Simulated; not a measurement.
# Scatterers in a linear Cu chain, part 4 of 6

Which defect blocks the current most, and in which spin?

DFT LDA, plane waves, PAW; relaxation of a chain's period (the session's first sound run).

So far, conductance of the junction (G₀): step 5 (transmission, 13 atoms, spin none) 0.658.

### Step 7. Relaxation of the scattering region, 13 atoms, spin collinear

This step: DFT LDA, plane waves, PAW; relaxation of a junction in a chain, ends held.

System of this step: linear Cu chain, two Cu replaced by Re, 3 periods apart. The cell holds 13 atoms: 11 Cu and 2 Re. Its edges and angles: a = 7.500 Å, b = 7.500 Å, c = 29.477 Å, α = 90.0°, β = 90.0°, γ = 90.0°. Regions: held atoms, 8 atoms (8 Cu); free atoms, 5 atoms (3 Cu and 2 Re). Vacuum lies along a and b. The structure's axis is c.

5 atoms at the defect are free to relax, while 8 stay where the perfect chain has them, so that the ends still repeat as a lead.

File input.yaml:

```yaml
crystal:
  lattice:
    - [7.5, 0.0, 0.0]
    - [0.0, 7.5, 0.0]
    - [0.0, 0.0, 29.4765090836]
  atoms:
    - { symbol: Cu, position: [0.5, 0.5, 0.0] }
    - { symbol: Cu, position: [0.5, 0.5, 0.075138083] }
    - { symbol: Cu, position: [0.5, 0.5, 0.150276166] }
    - { symbol: Cu, position: [0.5, 0.5, 0.22541425] }
    - { symbol: Cu, position: [0.5, 0.5, 0.300552333] }
    - { symbol: Re, position: [0.5, 0.5, 0.381491646], spin: 2.0 }
    - { symbol: Cu, position: [0.5, 0.5, 0.462430958] }
    - { symbol: Cu, position: [0.5, 0.5, 0.537569042] }
    - { symbol: Re, position: [0.5, 0.5, 0.618508354], spin: 2.0 }
    - { symbol: Cu, position: [0.5, 0.5, 0.699447667] }
    - { symbol: Cu, position: [0.5, 0.5, 0.77458575] }
    - { symbol: Cu, position: [0.5, 0.5, 0.849723834] }
    - { symbol: Cu, position: [0.5, 0.5, 0.924861917] }
magnetization:
  spin_polarized: true
kpoints:
  mp_grid: { grid: [1, 1, 3] }
scf:
  occupations: { method: fermi_dirac, width: 0.05 }
hamiltonian:
  xc: lda
relax:
  constraints: [{ sites: [0, 1, 2, 3, 9, 10, 11, 12] }]
  f_tol: 0.03
  max_steps: 40
```

Launch:

```sh
dft run input.yaml --threads 4 --pin off --max-ram 8192MiB --backend cpu --events-out ev --progress --plain --runs-dir out
```

Numbers of over 12 decimals in the logs are rounded to 6 here.

The log of the run:

```text
[...]
Crystal: 13 atoms, lattice volume = 1658.054 Å³
Basis set: ecut = 420 eV, 32515 PW (Γ)
Bands: 146, of which v1, the nominal top of the filled ones, is band 120 counted from 1 (119 counted from 0)
Symmetry: 8 space group operations
k-points: 2 of 3 (time reversal used)
[...]
Starting moments: Σ|m| = 4 μB on 2 of 13 sites
[...]
SCF iter   1: F=—  HF=-93288.113622 eV  |F-HF|=—  |Δ(HF+E_count)|=         —  Δρ=4.15e-2 (↑3.39e-2 ↓4.15e-2)  dr2=6.78e1  dr2_m=8.65e-1  M=5.961 μB ∫|m|=6.019 μB  β_m=0.30  ethr=3.10e-3  ⟨swp⟩=7.0  Hψ=2378  notcnv=0  defer=2
[...]
SCF iter  29: F=-93285.282361 eV  HF=-93285.282376 eV  |F-HF|=1.51e-5  |Δ(HF+E_count)|=   1.19e-6  Δρ=1.90e-5 (↑1.90e-5 ↓1.63e-5)  dr2=1.85e-5  dr2_m=4.63e-7  M=0.000 μB ∫|m|=10.116 μB  ethr=9.41e-9  ⟨swp⟩=2.0  Hψ=1742  notcnv=0
WARN: the starting moments were not kept: 1 of 2 ended reversed and 1 kept their direction, counting a site from 0.1 μB. The largest reversed, site 8 (counted from 0, in the order of the report's site_moments_mub), started with +2.0 μB and closes at -2.8e0 μB in its sphere. The net magnetisation is 4.9e-5 μB in size, at most 0.1 of the 4 μB that the starting moments add up to as vectors. The SCF closed on another mag [...]
SCF 1 converged in 29 iterations: F = -93285.282361 eV  dr2 = 1.85e-5
[...]
relax step   1: F+E_penalty+E_count = -93285.28236076 eV  Δ(F+E_penalty+E_count) = +0.000e0 eV  max|allowed force component| = 5.911e-1 eV/Å  Δτ_max = 0.0000 Å  (29 SCF iters, dr2 threshold 2.25e-5 eV, accepted)
[...]
Starting moments: Σ|m| = 4 μB on 2 of 13 sites; this step starts from the density that it was given
[...]
SCF iter   9: F=-93285.308093 eV  HF=-93285.308093 eV  |F-HF|=1.03e-7  |Δ(HF+E_count)|=   1.83e-6  Δρ=8.42e-6 (↑8.27e-6 ↓8.42e-6)  dr2=2.24e-6  dr2_m=7.06e-7  M=0.001 μB ∫|m|=10.124 μB  ethr=9.14e-9  ⟨swp⟩=3.0  Hψ=1366  notcnv=0
the starting moments were not kept: 1 of 2 ended reversed and 1 kept their direction, counting a site from 0.1 μB. The largest reversed, site 8 (counted from 0, in the order of the report's site_moments_mub), started with +2.0 μB and closes at -2.7e0 μB in its sphere. The net magnetisation is 7.8e-4 μB in size, at most 0.1 of the 4 μB that the starting moments add up to as vectors.
SCF 2 converged in 9 iterations: F = -93285.308093 eV  dr2 = 2.24e-6
[...]
relax step   2: F+E_penalty+E_count = -93285.30809349 eV  Δ(F+E_penalty+E_count) = -2.573e-2 eV  max|allowed force component| = 3.495e-1 eV/Å  Δτ_max = 0.0257 Å  (9 SCF iters, dr2 threshold 2.18e-5 eV, accepted)
SCF iter   1: F=—  HF=-93285.316301 eV  |F-HF|=—  |Δ(HF+E_count)|=         —  Δρ=8.39e-4 (↑8.39e-4 ↓7.55e-4)  dr2=8.27e-3  dr2_m=7.45e-3  M=0.002 μB ∫|m|=10.128 μB  β_m=0.65  ethr=3.63e-5  ⟨swp⟩=5.0  Hψ=1230  notcnv=0  defer=54
[...]
SCF iter   9: F=-93285.318950 eV  HF=-93285.318952 eV  |F-HF|=1.93e-6  |Δ(HF+E_count)|=   1.85e-6  Δρ=1.10e-5 (↑1.10e-5 ↓8.06e-6)  dr2=3.69e-6  dr2_m=6.84e-7  M=0.002 μB ∫|m|=10.131 μB  ethr=3.20e-9  ⟨swp⟩=3.0  Hψ=1368  notcnv=0
[...]
SCF 3 converged in 9 iterations: F = -93285.318950 eV  dr2 = 3.69e-6
relax step   3: F+E_penalty+E_count = -93285.31895043 eV  Δ(F+E_penalty+E_count) = -1.086e-2 eV  max|allowed force component| = 3.905e-2 eV/Å  Δτ_max = 0.0309 Å  (9 SCF iters, dr2 threshold 7.64e-6 eV, accepted)
SCF iter   1: F=—  HF=-93285.320173 eV  |F-HF|=—  |Δ(HF+E_count)|=         —  Δρ=6.03e-5 (↑6.03e-5 ↓5.48e-5)  dr2=9.27e-5  dr2_m=2.98e-5  M=0.002 μB ∫|m|=10.131 μB  β_m=0.65  ethr=2.35e-7  ⟨swp⟩=3.0  Hψ=1042  notcnv=0  defer=54
[...]
SCF iter   9: F=-93285.319047 eV  HF=-93285.319047 eV  |F-HF|=8.61e-9  |Δ(HF+E_count)|=   6.11e-8  Δρ=1.13e-6 (↑1.13e-6 ↓7.97e-7)  dr2=4.97e-8  dr2_m=8.04e-9  M=0.002 μB ∫|m|=10.132 μB  ethr=4.18e-11  ⟨swp⟩=2.0  Hψ=1728  notcnv=0
[...]
SCF 4 converged in 9 iterations: F = -93285.319047 eV  dr2 = 4.97e-8
relax step   4: F+E_penalty+E_count = -93285.31904653 eV  Δ(F+E_penalty+E_count) = -9.610e-5 eV  max|allowed force component| = 2.042e-3 eV/Å  Δτ_max = 0.0025 Å  (9 SCF iters, accepted)
SCF converged after 9 iterations
Magnetization: 0.0017 μB (119.5008 up, 119.4992 down)
Absolute magnetization: 10.1391 μB (∫|ρ↑−ρ↓|, with the PAW one-centre terms)
[...]
Per-site moments (μB) at R_I (Å): [(0.000260331, 0.913608), (0.00167247, 0.913608), (0.011066, 0.913608), (0.051878, 0.913608), (0.265870, 0.930564), (2.670734, 0.967708), (0.216205, 0.945710), (-0.215306, 0.945710), (-2.669996, 0.968012), (-0.262918, 0.913608), (-0.056124, 0.913608), (-0.011686, 0.913608), (-0.00137284, 0.913608)]
Free energy (F): -93285.319047 eV
[...]
Internal energy: -93285.244650 eV  (E = F + TS)
E sigma→0 (E₀):  -93285.281849 eV
Entropy (-TS):   -0.074396 eV (-5.723 meV/atom)
Fermi energy:    -2.972660 eV
[...]
--- Forces (eV/Å), atoms counted from 1 ---
  atom   1  Cu     0.00000000     0.00000000     0.00118688
  atom   2  Cu     0.00000000     0.00000000    -0.00860178
  atom   3  Cu     0.00000000     0.00000000    -0.03436929
  atom   4  Cu     0.00000000     0.00000000     0.27071594
  atom   5  Cu     0.00000000     0.00000000    -0.00024611
  atom   6  Re     0.00000000     0.00000000     0.00101950
  atom   7  Cu     0.00000000     0.00000000    -0.00204219
  atom   8  Cu    -0.00000000     0.00000000     0.00196430
  atom   9  Re     0.00000000     0.00000000    -0.00015556
  atom  10  Cu    -0.00000000     0.00000000    -0.26295220
  atom  11  Cu    -0.00000000     0.00000000    -0.01870223
  atom  12  Cu     0.00000000     0.00000000     0.04433268
  atom  13  Cu    -0.00000000     0.00000000     0.00782857
  max |Σ_I F_I| component: 2.15e-5 eV/Å
--- Relaxed structure (4 steps of the walk, 4 accepted, 0 SCFs on fresh bases) ---
  F+E_penalty+E_count = -93285.31904653 eV   max|allowed force component| = 2.042e-3 eV/Å
  atoms:
    - { symbol: Cu, position: [0.5, 0.5, 0.0] }
    - { symbol: Cu, position: [0.5, 0.5, 0.075138] }
    - { symbol: Cu, position: [0.5, 0.5, 0.150276] }
    - { symbol: Cu, position: [0.5, 0.5, 0.225414] }
    - { symbol: Cu, position: [0.5, 0.5, 0.301947] }
    - { symbol: Re, position: [0.5, 0.5, 0.381534] }
    - { symbol: Cu, position: [0.5, 0.5, 0.461798] }
    - { symbol: Cu, position: [0.5, 0.5, 0.539576] }
    - { symbol: Re, position: [0.5, 0.5, 0.619835] }
    - { symbol: Cu, position: [0.5, 0.5, 0.699448] }
    - { symbol: Cu, position: [0.5, 0.5, 0.774586] }
    - { symbol: Cu, position: [0.5, 0.5, 0.849723834] }
    - { symbol: Cu, position: [0.5, 0.5, 0.924862] }
```

Run time: 81 s. Hardware: 4 threads of Intel Xeon 6975P-C (Granite Rapids), shared host; peak memory 3.8 GiB; 4.1 min of CPU time.

Relaxation path:

```
step  energy less that of the first step (eV)  largest force component (eV/Å)
   1                                   0.0000                          0.5911
   2                                  -0.0257                          0.3495
   3                                  -0.0366                          0.0390
   4                                  -0.0367                          0.0020
```

The atoms that moved most (Å):

```
atom     dx     dy      dz  length
 Cu8  0.000  0.000   0.059   0.059
 Cu5  0.000  0.000   0.041   0.041
 Re9  0.000  0.000   0.039   0.039
 Cu7  0.000  0.000  -0.019   0.019
```

Numbers from this step:

```
energy at zero smearing : -93285.2818 eV
total moment            : 0 μB
absolute moment         : 10.14 μB
```

Site moment by atom:

```
atom  site moment (μB)
 Cu1              0.00
 Cu2              0.00
 Cu3              0.01
 Cu4              0.05
 Cu5              0.27
 Re6              2.67
 Cu7              0.22
 Cu8             -0.22
 Re9             -2.67
Cu10             -0.26
Cu11             -0.06
Cu12             -0.01
Cu13              0.00
```

The largest force component on a free atom ends at 0.002 eV/Å, under the limit of 0.03. The first Re ends nearest to Cu at 2.35 Å and Cu at 2.37 Å; its sphere holds +2.67 μB.

### Step 8. Transmission, 13 atoms, spin collinear

This step: DFT LDA, plane waves, PAW; transmission of a junction in a chain.

The transmission is computed for this geometry, now with spin, unlike the transmission run before, since moments are present or seeded here.

File input.yaml:

```yaml
crystal:
  lattice:
    - [7.5, 0.0, 0.0]
    - [0.0, 7.5, 0.0]
    - [0.0, 0.0, 29.4765090836]
  atoms:
    - { symbol: Cu, position: [0.5, 0.5, 0.0] }
    - { symbol: Cu, position: [0.5, 0.5, 0.075138083] }
    - { symbol: Cu, position: [0.5, 0.5, 0.150276166] }
    - { symbol: Cu, position: [0.5, 0.5, 0.22541425] }
    - { symbol: Cu, position: [0.5, 0.5, 0.3019467881], spin: 0.27 }
    - { symbol: Re, position: [0.5, 0.5, 0.3815342194], spin: 2.67 }
    - { symbol: Cu, position: [0.5, 0.5, 0.4617978834], spin: 0.22 }
    - { symbol: Cu, position: [0.5, 0.5, 0.539576118], spin: -0.22 }
    - { symbol: Re, position: [0.5, 0.5, 0.6198352258], spin: -2.67 }
    - { symbol: Cu, position: [0.5, 0.5, 0.699447667] }
    - { symbol: Cu, position: [0.5, 0.5, 0.77458575] }
    - { symbol: Cu, position: [0.5, 0.5, 0.849723834] }
    - { symbol: Cu, position: [0.5, 0.5, 0.924861917] }
magnetization:
  spin_polarized: true
kpoints:
  mp_grid: { grid: [1, 1, 5] }
scf:
  occupations: { method: fermi_dirac, width: 0.05 }
hamiltonian:
  xc: lda
output:
  transmission:
    e_range: [-2, 2]
    de: 0.035
    kmesh: [1, 1]
    reduced_basis: true
    leads: [[12, 0]]
  dos: { projected: true, e_range: [-4, 3] }
  write_potential: true
  write_density: true
  volumetric_format: npy
```

The log of the run:

```text
[...]
Crystal: 13 atoms, lattice volume = 1658.054 Å³
Basis set: ecut = 420 eV, 32515 PW (Γ)
Bands: 148, of which v1, the nominal top of the filled ones, is band 120 counted from 1 (119 counted from 0)
Symmetry: 8 space group operations
[...]
k-points: 3 of 5 (time reversal used)
[...]
Starting moments: Σ|m| = 6.05 μB on 5 of 13 sites
[...]
SCF iter   1: F=—  HF=-93289.125866 eV  |F-HF|=—  |Δ(HF+E_count)|=         —  Δρ=3.45e-2 (↑3.42e-2 ↓3.45e-2)  dr2=5.05e1  dr2_m=1.17e0  M=0.125 μB ∫|m|=8.645 μB  β_m=0.30  ethr=3.10e-3  ⟨swp⟩=7.2  Hψ=3753  notcnv=0  defer=12
[...]
SCF iter  27: F=-93285.309323 eV  HF=-93285.309323 eV  |F-HF|=3.51e-9  |Δ(HF+E_count)|=   2.84e-9  Δρ=6.37e-7 (↑5.80e-7 ↓6.37e-7)  dr2=2.97e-8  dr2_m=2.27e-9  M=0.002 μB ∫|m|=10.132 μB  ethr=4.18e-11  ⟨swp⟩=1.0  Hψ=1800  notcnv=0
SCF 1 converged in 27 iterations: F = -93285.309323 eV  dr2 = 2.97e-8
[...]
transmission: 74 of 444 steps passed
transmission: 111 of 444 steps passed
[...]
transmission: 444 of 444 steps passed
SCF converged after 27 iterations
Magnetization: 0.0022 μB (119.5011 up, 119.4989 down)
Absolute magnetization: 10.1398 μB (∫|ρ↑−ρ↓|, with the PAW one-centre terms)
[...]
Per-site moments (μB) at R_I (Å): [(0.00030073, 0.913608), (0.00162737, 0.913608), (0.011100, 0.913608), (0.051845, 0.913608), (0.265879, 0.930564), (2.670807, 0.967708), (0.216252, 0.945710), (-0.215336, 0.945710), (-2.670052, 0.968012), (-0.262925, 0.913608), (-0.056069, 0.913608), (-0.011668, 0.913608), (-0.00126316, 0.913608)]
Free energy (F): -93285.309323 eV
[...]
Internal energy: -93285.220401 eV  (E = F + TS)
E sigma→0 (E₀):  -93285.264862 eV
Entropy (-TS):   -0.088922 eV (-6.840 meV/atom)
Fermi energy:    -2.968769 eV
[...]
--- Band table (eV; the first three rows and the last of 6) ---
  k-point 0 ↑: bands = [... 116 lower, -3.1463, -3.1130, -3.1130, -2.7678, -2.7337, -2.4168, -2.3859, -2.3859, ... 24 higher]
  k-point 1 ↑: bands = [... 116 lower, -3.1476, -3.1118, -3.1118, -2.9890, -2.4792, -2.4136, -2.3860, -2.3860, ... 24 higher]
  k-point 2 ↑: bands = [... 116 lower, -3.2036, -3.1351, -3.1099, -3.1099, -2.4194, -2.3861, -2.3861, -2.1687, ... 24 higher]
  k-point 2 ↓: bands = [... 116 lower, -3.2032, -3.1346, -3.1093, -3.1093, -2.4235, -2.3900, -2.3900, -2.1685, ... 24 higher]
--- Transmission ---
  basis      : 497 plane waves across, 37 finite elements along
  points     : 1, standing for a mesh of 1 x 1
[...]
filled         : 1.1 meV over the level at which it is neutral
    channels       : 1.000000e0 up, 1.000000e0 down
[...]
junction   : crystal 0 to crystal 0, -0.41 to 26.85 Å
    transmission   : 9.948354e-1 up, 9.935156e-1 down
    error estimate : 2.485221e-4 up, 9.112612e-4 down from the reduction of the transverse basis, at the most 9.112612e-4 at -0.005000 eV
    conductance    : 1.3692e14 S/m² at 300 K (1.3848e14 on every other energy)
[...]
resistance     : 2.7576e-3 Ω µm² beyond half of each lead's own
```

It took 1.7 min on 4 threads; peak memory 5 GiB; 6.2 min of CPU time.

This step gave:

```yaml
energy_at_zero_smearing: -93285.2649 eV
transmission_at_the_energy_nearest_the_fermi_level_spin_up: 0.9948
transmission_at_the_energy_nearest_the_fermi_level_spin_down: 0.9935
channels_at_the_energy_nearest_the_fermi_level_spin_up: 1
channels_at_the_energy_nearest_the_fermi_level_spin_down: 1
step_of_the_lead_s_hamiltonian: 45.2 meV
conductance_of_the_junction: 0.9940 G₀
```

The transmission by energy, zero at the Fermi level:

```
energy (eV)  spin up  spin down
     -2.000    0.308      0.342
     -1.790   0.0439     0.0536
     -1.615    0.122      0.117
     -1.475    0.815      0.781
     -1.405    0.342      0.301
     -1.195    0.689      0.690
     -0.985     1.05       1.01
     -0.915     1.08       1.04
     -0.810     1.04       1.02
     -0.600    0.997      0.993
     -0.390    0.992      0.988
     -0.215    0.993      0.989
     -0.005    0.995      0.994
      0.205    0.993      0.993
      0.415    0.991      0.992
      0.590    0.996      0.995
      0.800    0.995      0.995
      1.010    0.997      0.997
      1.185    0.998      0.998
      1.395    0.999      0.999
      1.605    0.999      0.999
      1.815    0.998      0.998
```

Open channels of the lead against energy, zero at the Fermi level:

```
energy (eV)  spin up  spin down
     -2.000        1          1
     -1.790        3          3
     -1.615        3          3
     -1.405        3          3
     -1.195        4          4
     -0.985        4          4
     -0.810        6          6
     -0.600        6          6
     -0.390        4          4
     -0.215        4          4
     -0.005        1          1
      0.205        1          1
      0.415        1          1
      0.590        1          1
      0.800        1          1
      1.010        1          1
      1.185        1          1
      1.395        1          1
      1.605        1          1
      1.815        1          1
```

Projected DOS an atom over height of the atomic layer and energy from the Fermi level. Layers: Cu Cu Cu Cu Cu Re Cu Cu Re Cu Cu Cu Cu (hydrogen named only where alone); broadened by a Gaussian of 0.15 eV, since few k-points sample the long cell.

Ten even steps from '_' (0.0 states/eV) to '@' (11.2 states/eV), each cell a mean:
```
__________________________
__________________________
__________++____++________
__________##____##________
__________::____::________
....______________________
----::..____________..::--
==++++--____________::++++
####%%##____________**%%##
####**@@..::....::..@@**##
--==--++..::....::..++--==
..::..--::::::::::::--..::
::::::::**--****--**::::::
::::::..**::####..**..::::
......__==::**++::==__....
________==..::::..--______
________==..----..==______
________..__....__..______
________............______
________............______
__________________________
__________________________
```
Columns: height of the atomic layer (Å) from 0 to 27.3; rows upwards: energy from the Fermi level (eV) from -3.98 to 1.47.

The conductance is 0.994 G₀, with 1 spin-up and 1 spin-down channels open in the lead. The lead's Hamiltonian steps by 45.2 meV, which the program calls too much for a lead.

[end of part 4 of 6]

[Logs are printed without paths, hosts, clocks, repeated set-up lines and the standing remarks that a program may print on its own settings, such as how far it seeks lower states.]

[Hosts, paths, dates, database ids (printed as entryN), source tags and the programs' standing remarks are cut or masked in the printed files.]
